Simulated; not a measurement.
## From response functions to U, by hand: TbN in the rock-salt structure

What arithmetic lies between the response of the shell of TbN in the rock-salt structure and its U?

Method: PBE, U by linear response; plane waves, U on orthogonalised atomic orbitals unless named otherwise, collinear spin, no spin–orbit coupling.

In doubt: a part-filled 4f shell, where there is one, can sit in one of many states, so energies may not be the lowest and differences between runs may mislead.

### Step 1. Set-up

The structure is cubic, space group Fm-3m (No. 225). Conventional cell: a = 4.906 Å, b = 4.906 Å, c = 4.906 Å, α = 90.00°, β = 90.00°, γ = 90.00°. Nearest to Tb lie 6 N at 2.45 Å. N has 6 Tb at 2.45 Å nearest. rocksalt prototype, lattice guessed from radii. Farther neighbours and most contacts between anions are not listed.

This cell was built for the study (rocksalt prototype, lattice guessed from radii), not taken from an experiment; the compound need not form in this structure.

Open 4f shells have many stationary orbital fillings and no spin–orbit coupling acts here, so energy differences of a few meV can stem from the filling and not from the order.

The cell was relaxed beforehand under PBEsol with U = 7.2 eV on Tb f, ortho-atomic projectors, from parallel moments.

### Step 2. The response run

Contents of input.yaml:

```yaml
crystal:
  lattice:
    - [0.0, 2.453095714, 2.453095714]
    - [2.453095714, 0.0, 2.453095714]
    - [2.453095714, 2.453095714, 0.0]
  atoms:
    - { symbol: Tb, position: [0.0, 0.0, 0.0], spin: 6.6 }
    - { symbol: "N", position: [0.5, 0.5, 0.5] }
magnetization:
  spin_polarized: true
kpoints:
  mp_grid: { grid: [6, 6, 6] }
hamiltonian:
  xc: pbe
  hubbard:
    sites: [{ species: Tb, l: f, u_eff: linear-response }]
    projectors: ortho-atomic
    lr: { qmesh: [2, 2, 2] }
scf:
  occupations: { method: fermi_dirac, width: 0.05 }
output:
  eigenvalues: true
```

The run is started by

```bash
$ dft run input.yaml --threads 4 --pin off --max-ram 8192MiB --backend cpu --events-out ev --progress --plain --runs-dir out
```

Numbers of over 12 decimals in the logs are rounded to 6 here.

Output:

```text
Engine: dft, aarch64-unknown-linux-gnu
Pseudopotentials: kind: paw
Pseudopotential: Tb, paw, valence charge 19, recommended cutoff 420 eV (normal), Tb.paw
Pseudopotential: N, paw, valence charge 5, recommended cutoff 420 eV (normal), N.paw
Functional definition: PBE
  parameter kappa = 0.804
  parameter beta = 0.066725
  exchange = pbe_x(kappa = kappa, mu = beta*pi^2/3)
[...]
k-point 1 ↑: bands = [... 8 lower, 8.4698, 8.4698, 8.5074, 9.3447, 13.6374, 14.2349, 14.2349, 18.0570, ... 4 higher]
  k-point 2 ↑: bands = [... 8 lower, 8.4122, 8.4122, 8.5100, 9.4104, 11.5497, 12.9209, 12.9209, 19.1254, ... 4 higher]
  k-point 15 ↓: bands = [... 8 lower, 13.7261, 17.1384, 18.5599, 18.7184, 18.8357, 19.0487, 19.2467, 19.3876, ... 4 higher]
Occupation matrices written to <dir>
[key lines of the parts left out:]
SCF converged after 15 iterations
Magnetization: 5.9981 μB (14.9991 up, 9.0009 down)
Free energy (F): -10330.477110 eV
Fermi energy:    14.994323 eV
```

Wall time 6.7 s (4 threads of Arm Neoverse V2, shared host); peak memory 0.4 GiB; 24 s of CPU time.

The cell holds one Tb shell, so at each wavevector the bare response χ₀ and the screened one χ are single numbers (electrons per eV of shift):

| q (fractions) | weight | χ₀ | χ |
| --- | --- | --- | --- |
| 0 0 0 | 0.125 | -0.2139 | -0.1217 |
| 0 0 -0.5 | 0.5 | -1.701 | -0.1625 |
| 0 -0.5 -0.5 | 0.375 | -1.678 | -0.1577 |

### Step 3. U from the wavevectors

In the supercell that the mesh stands for, the matrices χ₀ and χ are diagonal in q. The on-site element of χ₀⁻¹ − χ⁻¹ is then the weighted mean of 1/χ₀(q) − 1/χ(q):

| q | 1/χ₀ | 1/χ | difference (eV) | × weight |
| --- | --- | --- | --- | --- |
| 0 0 0 | -4.675 | -8.217 | 3.542 | 0.443 |
| 0 0 -0.5 | -0.588 | -6.154 | 5.566 | 2.783 |
| 0 -0.5 -0.5 | -0.596 | -6.341 | 5.745 | 2.154 |

The sum is U = 5.38 eV.

### Step 4. Outcome

```
U by hand                          : 5.38 eV
the program's plain matrix element : 5.38 eV
the U that it reports              : 5.72 eV
```

What this shows: The hand sum gives 5.38 eV against the program's plain element of 5.38 eV; it reports 5.72 eV, after a correction for the finite mesh. The point q = 0 alone, where all images are shifted together, would give 3.54 eV. Inverting the averaged responses instead, 1/⟨χ₀⟩ − 1/⟨χ⟩ = 5.76 eV, leaves out how a shift on one site moves its neighbours. U belongs to the state on which the response was measured and to the projectors (ortho-atomic); the state printed in the log is the closing SCF at the computed U. Open 4f shells have many stationary orbital fillings and no spin–orbit coupling acts here, so energy differences of a few meV can stem from the filling and not from the order. The cell was built from a prototype and relaxed; a distortion that needs a larger cell, or another structure that the compound may prefer, is not captured.

[Logs and program files are shortened in this print: banners, set-up blocks, solver, clock and traceback lines can be left out without a mark of their own.]

[Logs are printed without paths, hosts, clocks, repeated set-up lines and the standing remarks that a program may print on its own settings, such as how far it seeks lower states.]

[Hosts, paths, dates, database ids (printed as entryN), source tags and the programs' standing remarks are cut or masked in the printed files.]

[Where a cell is said to come from a database of computed structures, the database is the Materials Project.]
